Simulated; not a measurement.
Computed results, one entry a study.

### Current across vacuum gaps: Re(0001) / 4.0 Å vacuum / Re(0001) and others

The cell holds 22 atoms: 22 Re. Its edges and angles: a = 2.761 Å, b = 2.761 Å, c = 62.582 Å, α = 90.0°, β = 90.0°, γ = 120.0°. It derives from Re. Regions: left lead, 11 atoms (11 Re); right lead, 11 atoms (11 Re). Vacuum lies along c.

```yaml
method: plane-wave DFT, PBE, PAW files; density and current solved under bias between two reservoirs (Landauer), atoms on ideal sites; PAW set soft_1 (and 2 further levels or steps)
program: unnamed code
settings_of_one_run: cutoff 420 eV, 8×8×1 k-mesh, Fermi-Dirac occupations, smearing width 0.1 eV, left face Re(0001), right face Re(0001), gap 4 A, plane to plane, PAW set soft 1
cost: 2 runs, 17 min in all on 4 threads of Arm Neoverse V1, shared host (the runs of this entry)
notes: The program’s warnings: xc potential rough in thin density. That is far under a work function; overlap of the surface potentials can’t be assumed to explain it, and resonant states of the two faces may carry the current. Spin-orbit coupling is left out, which matters for Re.
i_v_at_0p4_v_gap_4_a: 0.1395 G0 per cell
i_v_at_0p4_v_gap_5p5_a: 0.03226 G0 per cell
decay_constant_beta_between_the_two_widest_gaps: 0.976 Å⁻¹
apparent_barrier_2beta_2_8m_from_the_widest_gaps: 0.908 eV
```

Between the two widest gaps the current (at 0.4 V) falls by a factor of 2.7 per ångström (β = 0.98 Å⁻¹), an apparent barrier of 0.91 eV. The gaps are counted from plane to plane of nuclei.

[Logs are printed without paths, hosts, clocks, repeated set-up lines and the standing remarks that a program may print on its own settings, such as how far it seeks lower states.]

[Hosts, paths, dates, database ids (printed as entryN), source tags and the programs' standing remarks are cut or masked in the printed files.]
